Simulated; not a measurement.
The system is HfRe2 in the C11b ordering, space group I4/mmm.

Symmetry: I4/mmm, No. 139, tetragonal system. Conventional cell: a = 3.208 Å, b = 3.208 Å, c = 9.772 Å, α = 90.00°, β = 90.00°, γ = 90.00°. Hf has 8 Re at 2.83 Å nearest. Nearest to Re lie 4 Re at 2.72 Å and 4 Hf at 2.83 Å. Farther neighbours are not listed.

```cif
data_structure
_symmetry_space_group_name_H-M 'P 1'
_symmetry_Int_Tables_number 1
_cell_length_a 3.2078
_cell_length_b 3.2078
_cell_length_c 5.3870
_cell_angle_alpha 72.679
_cell_angle_beta 72.679
_cell_angle_gamma 90.000
_cell_volume 50.28
loop_
_atom_site_label
_atom_site_type_symbol
_atom_site_fract_x
_atom_site_fract_y
_atom_site_fract_z
_atom_site_occupancy
Hf1 Hf 0.00000 0.00000 0.00000 1
Re2 Re 0.67355 0.67355 0.65291 1
Re3 Re 0.32645 0.32645 0.34709 1
```

Method: DFT PBE, scalar-relativistic, plane waves, PAW. Run with cutoff 420 eV, 8×8×8 k-mesh, Methfessel-Paxton occupations, smearing width 0.2 eV, 12×12×12 scattering mesh, 2×2×2 q-mesh. The resistivity is not converged: the component that moves most changes by 56 % between the two finest meshes at 300 K. No spin–orbit coupling, which matters for Hf and Re. The structure is a hand-built model.

The structure was built from a prototype and need not be the compound's stable phase.

What does the calculation give for the Eliashberg function α²F against phonon energy?

λ = 2∫α²F(ω)/ω dω weights soft modes most: the lower half of the spectrum holds 5 % of the area but 9 % of λ. Twice the integral of α²F/ω over this curve gives λ = 0.29, half of it from below 16.9 meV. The most distinct maxima of the Eliashberg function α²F (α²F) lie at 15.68, 18.99, 20.36 and 23.67 meV, the highest at 15.7 meV.

The Eliashberg function α²F has structure finer than the step of the table below, so its rows give means over 1 meV, whole bins alone (the curve runs from 0.097 to 24.8 meV). Peaks (meV: height): α²F 15.7: 0.385, 19.0: 0.231, 20.4: 0.225, 23.7: 0.296; α²F tr 15.5: 0.337, 19.2: 0.230, 20.4: 0.205, 22.1: 0.229, 24.3: 0.282.

Eliashberg function α²F against phonon energy; means over each step:

| phonon energy (meV) | α²F | α²F tr |
| --- | --- | --- |
| 1 | 0 | 0 |
| 2 | 5.8e-5 | 1.6e-5 |
| 3 | 4.3e-4 | 1.8e-4 |
| 4 | 0.00131 | 6.5e-4 |
| 5 | 0.00257 | 0.00156 |
| 6 | 0.00429 | 0.00314 |
| 7 | 0.00643 | 0.00543 |
| 8 | 0.00963 | 0.00851 |
| 9 | 0.0142 | 0.0126 |
| 10 | 0.0209 | 0.0190 |
| 11 | 0.0326 | 0.0303 |
| 12 | 0.0540 | 0.0503 |
| 13 | 0.0995 | 0.0987 |
| 14 | 0.141 | 0.152 |
| 15 | 0.285 | 0.288 |
| 16 | 0.304 | 0.280 |
| 17 | 0.193 | 0.192 |
| 18 | 0.205 | 0.203 |
| 19 | 0.208 | 0.210 |
| 20 | 0.159 | 0.162 |
| 21 | 0.132 | 0.124 |
| 22 | 0.161 | 0.181 |
| 23 | 0.227 | 0.206 |
| 24 | 0.238 | 0.228 |

The run (DFPT phonons and electron-phonon coupling, PBE, HfRe2, 3 atoms, k-mesh 8×8×8, cutoff 420 eV, q-mesh 2×2×2, dense mesh 12×12×12) took 3.4 min on 4 threads of Arm Neoverse V2, shared host.

[Logs are printed without paths, hosts, clocks, repeated set-up lines and the standing remarks that a program may print on its own settings, such as how far it seeks lower states.]

[Hosts, paths, dates, database ids (printed as entryN), source tags and the programs' standing remarks are cut or masked in the printed files.]
